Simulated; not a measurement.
## SnCl2 (model cell, started as CdI2 type): a soft mode frozen in

Aim: this structure of SnCl2 (model cell, started as CdI2 type) is to be tested for unstable modes, and one is followed downhill.

Calculated with an electronic-structure code; DFT PBEsol, scalar-relativistic, plane waves, PAW.

This is a report of a sequence of runs, with most program output left out.

The structure was built from a prototype and need not be the compound's stable phase.

### Step 1. Set-up

Symmetry: P-3m1, No. 164, trigonal system. Conventional cell: a = 4.204 Å, b = 4.204 Å, c = 6.187 Å, α = 90.00°, β = 90.00°, γ = 120.00°. Nearest to Sn lie 6 Cl at 2.85 Å. Cl has 3 Sn at 2.85 Å nearest. Farther neighbours and most contacts between anions are not listed.

### Step 2. Phonons on a q mesh

The cell comes from relaxations at this level that are not shown. Stability and thermal properties need the whole zone. Linear response on a 3×3×2 q mesh gives force constants as far as a supercell of that size would, and the tensors from the zone-centre run are typed in so that the long-range dipole term is interpolated apart.

File input.yaml:

```yaml
crystal:
  lattice:
    - [4.2044724114, 0.0, 0.0]
    - [-2.1022362057, 3.6411799178, 0.0]
    - [0.0, 0.0, 6.1865968417]
  atoms:
    - { symbol: Sn, position: [0.0, 0.0, 0.0] }
    - { symbol: Cl, position: [0.3333333333, 0.6666666667, 0.2403134684] }
    - { symbol: Cl, position: [0.6666666667, 0.3333333333, 0.7596865316] }
kpoints:
  mp_grid: { grid: [9, 9, 4] }
hamiltonian:
  xc: pbesol
scf:
  occupations: { method: fixed }
output:
  eigenvalues: true
phonons:
  method: dfpt
  qmesh: [3, 3, 2]
  temperatures: { t_max: 1000, t_step: 50 }
  qpath:
    path:
      - [[0.0, 0.0, 0.0], [0.5, 0.0, 0.0], [0.33333333, 0.33333333, 0.0], [0.0, 0.0, 0.0], [0.0, 0.0, 0.5], [0.5, 0.0, 0.5], [0.33333333, 0.33333333, 0.5], [0.0, 0.0, 0.5]]
      - [[0.5, 0.0, 0.5], [0.5, 0.0, 0.0]]
      - [[0.33333333, 0.33333333, 0.5], [0.33333333, 0.33333333, 0.0]]
    npoints: 10
  non_analytic_term:
    high_frequency_dielectric_tensor: [[4.7, 0.0, 0.0], [0.0, 4.7, 0.0], [0.0, 0.0, 2.9756]]
    born_effective_charges:
      - { species: Sn, tensor: [[4.2091, 0.0, 0.0], [0.0, 4.2091, 0.0], [0.0, 0.0, 1.4577]] }
      - { species: Cl, tensor: [[-2.1045, 0.0, 0.0], [0.0, -2.1045, 0.0], [0.0, 0.0, -0.7288]] }
      - { species: Cl, tensor: [[-2.1045, 0.0, 0.0], [0.0, -2.1045, 0.0], [0.0, 0.0, -0.7288]] }
    source: "zone-centre run at this cell"
```

Launch:

```
$ dft run input.yaml --threads 4 --pin off --max-ram 7168MiB --backend cpu --events-out ev --progress --plain --runs-dir out
```

Wall time 2.8 min (4 threads of Arm Neoverse V1, shared host); peak memory 1 GiB.

This step gave:

* gap on the k-mesh: 2.037 eV
* volume per atom: 31.57 Å³
* sum-rule residual before enforcement: 7.95e-5 eV/Å²
* lowest frequency on the path: -89.86 cm⁻¹
* point group: -3m
* highest frequency on the path or at a solved wavevector: 217.7 cm⁻¹
* highest optical mode at the zone centre (no LO-TO term): 182.3 cm⁻¹
* lowest optical zone-centre mode: 57.17 cm⁻¹
* lowest mode on the q mesh (acoustic modes at Γ apart): -73.51 cm⁻¹

Frequencies (cm⁻¹) solved at each irreducible wavevector; negative means imaginary. Frequencies by wavevector, by row:

```csv
q in reciprocal lattice units,star,mode 1,mode 2,mode 3,mode 4,mode 5,mode 6,mode 7,mode 8,mode 9
0 0 0,1,0,0,0,57.2,57.2,147.4,147.4,172.4,182.3
0 0 -0.5,1,9.2,9.2,16.8,61.9,61.9,146.2,146.2,170.7,204.9
0 0.3333 0,6,-31.3,21.9,43.5,69.7,73.6,136.4,154.7,172.5,201.5
0 0.3333 -0.5,6,-32,11.1,43.1,68.8,73.9,137.3,157.7,169.8,191.8
0.3333 0.3333 0,2,-73.5,53.4,73.8,73.8,98.4,98.4,156.9,156.9,185.2
0.3333 0.3333 -0.5,2,-68.2,55.1,76.5,76.5,101.6,101.6,155.8,155.8,184
```

Interpolated from a 3×3×2 q mesh, with the LO-TO term (at Γ the limit along the path; where Γ stands inside the path, tables give the limit on arrival). Phonon branches along the path, in cm⁻¹:

```csv
point,branch 1,branch 2,branch 3,branch 4,branch 5,branch 6,branch 7,branch 8,branch 9
Γ,0,0,0,57,147,147,172,182,218
halfway,27,31,46,58,101,137,165,170,208
M,-87,-42,52,55,83,140,145,183,192
halfway,-80,52,54,67,82,122,147,174,188
K,-74,53,74,74,98,98,157,157,185
halfway,26,36,62,67,94,121,162,170,203
Γ,0,0,0,57,147,147,172,182,218
halfway,7,7,12,60,60,147,147,172,204
A,9,9,17,62,62,146,146,171,205
halfway,30,33,42,58,102,137,159,174,185
L,-90,-42,55,56,83,140,147,177,194
halfway,-79,54,56,68,83,125,149,170,189
H,-68,55,76,76,102,102,156,156,184
halfway,28,35,63,66,98,119,163,174,183
A,9,9,17,62,62,146,146,171,205
jump to L,-90,-42,55,56,83,140,147,177,194
halfway,-88,-42,54,55,83,140,146,180,193
M,-87,-42,52,55,83,140,145,183,192
jump to H,-68,55,76,76,102,102,156,156,184
halfway,-71,54,75,75,100,100,156,156,185
K,-74,53,74,74,98,98,157,157,185
```

Symmetry leaves 6 wavevectors to solve. The lowest mode among them, the acoustic zeros apart, lies at q = (0.333, 0.333, 0) and is imaginary, 73.5i cm⁻¹, so the energy falls along it. Between them the interpolated path dips to 90i cm⁻¹.

### Step 3. The mode frozen in, largest atomic shift 0 Å

The mode followed lies at q = (0, 0.333, 0) with frequency 31.3i cm⁻¹, one of the unstable modes though not the softest. At small amplitude the distorted cell has space group no. 12 by a symmetry search on the positions. The undistorted cell that holds it gives the zero of energy on the same k mesh.

System of this step: SnCl2 (model cell, started as CdI2 type). It takes space group P-3m1 (No. 164, trigonal). The conventional cell has a = 4.204 Å, b = 4.204 Å, c = 6.187 Å, α = 90.00°, β = 90.00°, γ = 120.00°. Nearest to Sn lie 6 Cl at 2.85 Å. Cl has 3 Sn at 2.85 Å nearest. Farther neighbours and most contacts between anions are not listed.

File input.yaml:

```yaml
crystal:
  lattice:
    - [-4.2044724114, 0.0, 0.0]
    - [0.0, 0.0, -6.1865968417]
    - [-2.1022362057, -10.9235397534, 0.0]
  atoms:
    - { symbol: Sn, position: [0.3333333333, 0.0, 0.3333333333] }
    - { symbol: Sn, position: [0.0, 0.0, 0.0] }
    - { symbol: Sn, position: [0.6666666667, 0.0, 0.6666666667] }
    - { symbol: Cl, position: [0.7777777778, 0.7596865316, 0.4444444444] }
    - { symbol: Cl, position: [0.4444444444, 0.7596865316, 0.1111111111] }
    - { symbol: Cl, position: [0.1111111111, 0.7596865316, 0.7777777778] }
    - { symbol: Cl, position: [0.2222222222, 0.2403134684, 0.5555555556] }
    - { symbol: Cl, position: [0.8888888889, 0.2403134684, 0.2222222222] }
    - { symbol: Cl, position: [0.5555555556, 0.2403134684, 0.8888888889] }
kpoints:
  mp_grid: { grid: [6, 4, 6] }
hamiltonian:
  xc: pbesol
scf:
  occupations: { method: gaussian, width: 0.02 }
output:
  forces: true
  stress: true
  eigenvalues: true
```

Run time: 10 s. Hardware: 4 threads; peak memory 0.94 GiB.

This step gave:

```yaml
pressure: 0.004036 GPa
energy_from_the_undistorted_cell: 0 meV/atom
```

At this level the gap is 2.04 eV on the k-mesh of the self-consistent run, which can miss the band edges.

### Step 4. The mode frozen in, largest atomic shift 0.32 Å

The atoms are moved along the unstable eigenvector, the largest shift by 0.32 Å, with the cell fixed.

File input.yaml:

```yaml
crystal:
  lattice:
    - [-4.2044724114, 0.0, 0.0]
    - [0.0, 0.0, -6.1865968417]
    - [-2.1022362057, -10.9235397534, 0.0]
  atoms:
    - { symbol: Sn, position: [0.3333333368, 6.84e-08, 0.3333333264] }
    - { symbol: Sn, position: [-0.0013215053, -0.026048895, 0.0026430106] }
    - { symbol: Sn, position: [0.6679881685, 0.0260488266, 0.664023663] }
    - { symbol: Cl, position: [0.770453691, 0.7727812809, 0.459092618] }
    - { symbol: Cl, position: [0.4372839758, 0.7388976495, 0.1254320484] }
    - { symbol: Cl, position: [0.1255954009, 0.7673811394, 0.7488091983] }
    - { symbol: Cl, position: [0.2293826336, 0.2611023647, 0.5412347328] }
    - { symbol: Cl, position: [0.8962130325, 0.2272187939, 0.2075739349] }
    - { symbol: Cl, position: [0.5410712603, 0.2326200008, 0.9178574794] }
kpoints:
  mp_grid: { grid: [6, 4, 6] }
hamiltonian:
  xc: pbesol
scf:
  occupations: { method: gaussian, width: 0.02 }
output:
  forces: true
  stress: true
  eigenvalues: true
```

Run time: 12 s. Hardware: 4 threads; peak memory 0.95 GiB.

Numbers from this step:

```yaml
pressure: -0.1642 GPa
gap_on_the_k_mesh: 2.167 eV
energy_from_the_undistorted_cell: -1.989 meV/atom
```

The energy, extrapolated to zero smearing, is -1.99 meV/atom against the undistorted cell.

The run ends at a pressure of -0.16 GPa, with forces up to 0.091 eV/Å.

### Step 5. Energy along the mode, all amplitudes (two of the runs are shown above)

An imaginary frequency means negative curvature, so the energy should fall and then rise again as anharmonic terms take over.

This step gave:

| Item | Value |
| --- | --- |
| depth at the lowest point sampled | 1.989 meV/atom |
| largest atomic shift at that point | 0.32 Å |

Energy from the parent against largest shift of an atom, one sign:

```csv
"largest shift of an atom, one sign (Å)",energy from the parent (meV/atom)
0.000,0
0.040,-0.058
0.080,-0.228
0.140,-0.652
0.220,-1.37
0.320,-1.99
0.450,-0.787
0.600,6.69
```

Displacement at unit largest shift by atom:

```csv
atom,x (Å),y (Å),z (Å),size
Sn1,0.00,0.00,0.00,0.00
Sn2,0.00,-0.09,0.50,0.51
Sn3,0.00,0.09,-0.50,0.51
Cl4,0.00,-0.50,-0.25,0.56
Cl5,0.00,-0.49,0.40,0.63
Cl6,0.00,0.99,-0.15,1.00
Cl7,0.00,0.49,-0.40,0.63
Cl8,0.00,0.50,0.25,0.56
Cl9,0.00,-0.99,0.15,1.00
```

The lowest of the steps tried is at 0.32 Å, 1.99 meV/atom below the parent; the bottom of the well need not coincide with a step.

### Step 6. Relaxing from the distorted cell

Starting from the lowest point found, all atoms and the cell are let go, so that strain and other modes of the same symmetry can join in.

Changes to input.yaml since step 4:

```diff
@@ -20,3 +20,3 @@
 scf:
-  occupations: { method: gaussian, width: 0.02 }
+  occupations: { method: fixed }
 output:
@@ -25 +25,10 @@
   eigenvalues: true
+  write_density: true
+  write_potential: true
+  elf: true
+  volumetric_format: npy
+relax:
+  adjacent_minimum: "off"
+  f_tol: 0.002
+  max_steps: 120
+  cell: { stress_tol: 0.03 }
```

The job ended after 11 min (4 threads; peak memory 0.98 GiB; 42 min of CPU time).

Step by step (22 of 43):

```csv
step,energy less that of the first step (eV),largest force component (eV/Å),pressure (GPa),volume (Å³)
1,0.0000,0.0910,-0.16,284.14
3,-0.0296,0.0635,0.11,287.75
5,-0.0514,0.0253,0.01,288.26
7,-0.0601,0.0866,0.10,287.28
9,-0.0546,0.1830,0.18,274.85
11,-0.0922,0.0208,-0.02,276.48
13,-0.0976,0.0301,-0.01,268.25
15,-0.1001,0.0103,0.04,263.96
17,-0.0979,0.0938,0.07,255.22
19,-0.1001,0.0955,0.00,253.74
21,-0.1015,0.0388,0.00,257.83
23,-0.1021,0.0130,0.06,255.86
25,-0.1027,0.0107,-0.08,254.98
27,-0.1049,0.0203,0.08,250.06
29,-0.0978,0.1088,-0.10,245.07
31,-0.1092,0.0848,-0.02,247.93
33,-0.1126,0.0075,0.05,245.83
35,-0.1131,0.0083,0.01,246.67
37,-0.1132,0.0021,-0.01,246.75
39*,-0.1168,0.0006,0.01,246.71
41,-0.1170,0.0114,0.01,246.68
43*,-0.1171,0.0014,0.00,246.71
```

Relaxation steps marked * repeat the geometry before them on a plane-wave basis chosen anew for their cell, so energy and pressure can jump there. Other such steps can lie between the rows shown. Relaxation steps 9, 17, 19, 20, 21, 24, 29, 30 were tried and not accepted.

Forces are held to the 4 operations that the run works with; a distortion that breaks them can't arise in this run.

```csv
cell as run,before,after,change
a (Å),4.204,4.383,+4.2 %
b (Å),6.187,5.166,-16.5 %
c (Å),11.124,11.828,+6.3 %
α (°),90.00,69.99,-22.2 %
β (°),79.11,79.32,+0.3 %
volume (Å³/atom),31.57,27.41,-13.2 %
```

The atoms that moved most (Å, as changes of fractional coordinates times the final cell):

```csv
atom,dx,dy,dz,length
Cl4,0.000,-0.632,-0.479,0.793
Cl8,0.000,0.632,0.479,0.793
Cl7,0.000,0.587,-0.497,0.770
Cl5,0.000,-0.587,0.497,0.770
Sn3,0.000,0.020,-0.683,0.684
Sn2,0.000,-0.020,0.683,0.684
Cl9,0.000,0.138,0.311,0.340
Cl6,0.000,-0.138,-0.311,0.340
```

Final coordinates:

```xyz
9
Lattice="-4.3830 0.0000 0.0000 0.0000 -1.0238 -5.0634 -2.1915 -11.4820 -1.8077" Properties=species:S:1:pos:R:3 pbc="T T T"
Sn   -2.1915   -3.8273   -0.6026
Sn    0.0000   -0.0237    0.8106
Sn   -4.3830   -7.6310   -2.0157
Cl   -4.3830   -6.6940   -5.2220
Cl   -2.1915   -2.7840   -3.4708
Cl   -2.1915   -9.5211   -5.5505
Cl   -2.1915   -5.8945   -2.7977
Cl   -4.3830   -1.9845   -1.0465
Cl   -4.3830  -10.6394   -2.5257
```

This step gave:

| Item | Value |
| --- | --- |
| pressure | 6.26e-4 GPa |
| gap on the k-mesh | 2.765 eV |
| volume per atom | 27.41 Å³ |

Electrostatic potential energy in the ac plane of the conventional cell at fractional y = 0.000, with atoms of Sn and Cl within 0.2 Å of it. With pseudopotentials it is smooth inside the atoms' cores, unlike the true potential.

Ten even steps from '0' (-45 eV) to '9' (10 eV), each cell a mean:
```
99851016999999999889999999975999678999999999
99986568999999996336999999986676689999999999
99999999999999972003899999988667899999999999
99999999988899961002899999999888998899999999
99999998766689973115899998889999975468999999
99999987677678997678999974248999840027999999
99999985899768999999999840016999720017999999
99999985899768999999999820016999830038999998
99999986687579999999999851148999975589999853
99999987656789999999999987789999999999999610
99999888888899999999999999999888899999998400
99986457999999999999999999997655689999999610
99961005899999999999999999986798678999999866
99840004899999999999999999975999768999999999
```
Columns run along a (16.0 Å, from fractional 0.00 to 0.73 of the cell; values clipped at the 3rd and 97th percentile), rows up along c (5.2 Å), edges of the conventional cell, whose origin can differ from the input's. Atoms in or near the plane, at fractional coordinates: Sn at (0.50, 0.00), Sn at (0.16, 0.48), Cl at (0.09, 0.02), Cl at (0.43, 0.47), Cl at (0.71, 0.25), Cl at (0.57, 0.53), Cl at (0.29, 0.75).

ELF in the ac plane of the conventional cell at fractional y = 0.000, with atoms of Sn and Cl within 0.2 Å of it. It is the smooth field of the valence electrons, not physical close to the nuclei.

Ten even steps from '0' (0.00) to '9' (0.88), each cell a mean:
```
03798899830000268999730000133100332000001355
02689998410001599999851000123323321000000011
01467874112212799779961000122333223332100000
00123211245422798469950024442222258886410000
00000013444432699889720368986212699998620000
00000024322342489998411699999503898799720011
00000134100242247874103897689614895489610145
00000123100232113321015996589513898898411589
00000123212331000000015898898402799986114899
00012332233320000000014799986211367752027986
00257875322100000000002467642222222210048974
01589998620000000000000112112333321000048998
03798789840000001222000000123211332000037999
03897479841000025776410000133000232000014789
```
Columns run along a (16.0 Å, from fractional 0.00 to 0.73 of the cell), rows up along c (5.2 Å), edges of the conventional cell, whose origin can differ from the input's. Atoms in or near the plane, at fractional coordinates: Sn at (0.50, 0.00), Sn at (0.16, 0.48), Cl at (0.09, 0.02), Cl at (0.43, 0.47), Cl at (0.71, 0.25), Cl at (0.57, 0.53), Cl at (0.29, 0.75).

Valence density in the ac plane of the conventional cell at fractional y = 0.000, with atoms of Sn and Cl within 0.2 Å of it. It is the smooth field of the valence electrons, not physical close to the nuclei.

Values in units of 1e0 e/Å³, 8 rows by 16 columns, each cell a mean:
```
0.1 1.1 1.1 0.1 0.0 0.2 0.8 0.2 0.0 0.1 2.7 4.5 0.2 0.0 0.0 0.0
0.0 0.2 0.2 0.1 0.1 0.7 1.3 0.7 0.0 0.1 0.3 0.4 0.2 0.1 0.0 0.0
0.0 0.0 0.1 0.6 0.3 0.7 1.4 0.5 0.1 0.5 0.3 0.2 1.0 0.6 0.0 0.0
0.0 0.0 0.5 6.9 1.3 0.2 0.5 0.1 0.5 1.4 0.7 0.3 1.1 1.1 0.1 0.1
0.0 0.0 0.7 7.3 1.1 0.1 0.1 0.0 0.6 1.3 0.7 0.3 1.3 0.7 0.1 0.6
0.0 0.1 0.3 0.7 0.2 0.0 0.0 0.0 0.2 0.7 0.2 0.2 0.3 0.1 0.2 1.2
0.1 0.7 0.9 0.1 0.0 0.0 0.0 0.0 0.0 0.1 0.4 0.9 0.1 0.0 0.2 1.3
0.1 1.1 1.1 0.2 0.0 0.0 0.1 0.0 0.0 0.1 3.2 6.7 0.2 0.0 0.1 0.4
```
Columns run along a (16.0 Å, from fractional 0.00 to 0.73 of the cell), rows up along c (5.2 Å), edges of the conventional cell, whose origin can differ from the input's. Atoms in or near the plane, at fractional coordinates: Sn at (0.50, 0.00), Sn at (0.16, 0.48), Cl at (0.09, 0.02), Cl at (0.43, 0.47), Cl at (0.71, 0.25), Cl at (0.57, 0.53), Cl at (0.29, 0.75).

The distorted start has space group C2/m; the relaxation ends in C2/m.

### Step 7. The phases reached

The phases reached along the modes that were followed are set side by side.

Energies are those of the first relaxation, on the mesh of the frozen mode; space group, volume and gap are those of the last relaxation. Phases, by row:

```csv
mode frozen in,space group,energy from parent (meV/atom),volume (Å³/atom),gap on mesh (eV),lowest zone-centre optical mode (cm⁻¹),largest shift (Å)
parent,P-3m1,0,31.57,2.037,–,–
"q = (0.333, 0.333, 0), 74i cm⁻¹",P-3,-34.22,26.57,2.263,–,0.557
"q = (0, 0.333, 0), 31i cm⁻¹",C2/m,-15,27.41,2.765,–,0.994
```

### Step 8. What came out

- unstable mode of the parent: q = (0, 0.333, 0), 31i cm⁻¹
- depth at the lowest point sampled: 1.99 meV/atom
- largest atomic shift at that point: 0.32 Å
- space group reached (within 0.01 Å): C2/m
- energy gained over the parent (first relaxation, on the mesh of the frozen mode): 15.0 meV/atom
- volume per atom, phase reached: 27.4 Å³
- gap on the k-mesh, phase reached: 2.76 eV

What this shows: Along this mode the structure falls into C2/m, 15.0 meV/atom below the parent. At the parent's cell the well is 1.989 meV/atom deep on the steps tried, with its lowest point at a shift of 0.32 Å. Relaxing atoms and cell changes the gain by +13.01 meV/atom against the lowest step (energies at zero smearing). Most of the total comes from this relaxation. The modes of the phase reached were not computed on this path. Of the 2 patterns followed to their end from this parent, this one ends 19.2 meV/atom above the lowest, P-3. Each path keeps the symmetry of its pattern, so a lower phase may lie along a pattern not tried. The program warns that the interpolation holds no quadrupole term, so branches close to Γ can be off in this crystal. The volume moved by more than a tenth on the k mesh of the start, so the energy gain is rough. Spin-orbit coupling is left out, which can matter for the heavy elements here. The starting cell was built on a prototype and not taken from a measurement, so the phase need not exist.

[Logs are printed without paths, hosts, clocks, repeated set-up lines and the standing remarks that a program may print on its own settings, such as how far it seeks lower states.]

[Hosts, paths, dates, database ids (printed as entryN), source tags and the programs' standing remarks are cut or masked in the printed files.]
